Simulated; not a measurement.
Entries from a set of simulations; values are calculated unless marked as measured.

**linear Re chain under tension and compression**

The cell holds 1 atom: 1 Re. Cell: a = 7.500 Å, b = 7.500 Å, c = 2.394 Å, α = 90.0°, β = 90.0°, γ = 90.0°. Vacuum lies along a and b. The structure's axis is c.

```xyz
1
Lattice="7.5000 0.0000 0.0000 0.0000 7.5000 0.0000 0.0000 0.0000 2.3938" Properties=species:S:1:pos:R:3
Re    3.7500    3.7500    0.0000
```

```
method                           : DFT PBE, plane waves, PAW; relaxation of a chain's period (and 1 further level or step)
program                          : unnamed code
settings of one run              : cutoff 420 eV, 1×1×29 k-mesh, Fermi-Dirac occupations, smearing width 0.05 eV, collinear spin, starting moments 2 μB
cost                             : 11 runs, 3.4 min in all on 4 threads of Arm Neoverse V2, shared host (the runs of this entry)
notes                            : The run is spin-polarised, with a total moment of 2.61 μB a cell (absolute 2.61). Values taken over the cell’s volume include its vacuum. Spin-orbit coupling is left out. At 0.92 times the period the energy lies 194 meV a cell under that at the relaxed period, so the relaxed period is not the lowest point of this series. Spin-orbit coupling is left out, which matters for the bands of heavy atoms. No search over magnetic orders was made; another may lie lower. For the perfect chain only parallel moments were started; its antiparallel and spiral orders were not tested. The lead’s cell of one atom keeps the chain straight and evenly spaced; a zigzag or dimerised form may lie lower.
relaxed cell length              : 2.394 Å
conductance at period × 0.88     : 6.00 G₀
conductance at period × 1.0      : 6.00 G₀
conductance at period × 1.13     : 3.50 G₀
conductance at period × 1.3      : 2.00 G₀
absolute moment at period × 0.88 : 0 μB
absolute moment at period × 1.0  : 0 μB
absolute moment at period × 1.3  : 4.58 μB
```

In these runs no moment survives at the shortest period, and one is present from a factor of 1.04 on: longer bonds narrow the bands, which favours exchange splitting. The conductance goes from 6.00 G₀ at the shortest period to 2.00 G₀ at the longest, while the magnetic state changes too.

[Logs are printed without paths, hosts, clocks, repeated set-up lines and the standing remarks that a program may print on its own settings, such as how far it seeks lower states.]

[Hosts, paths, dates, database ids (printed as entryN), source tags and the programs' standing remarks are cut or masked in the printed files.]
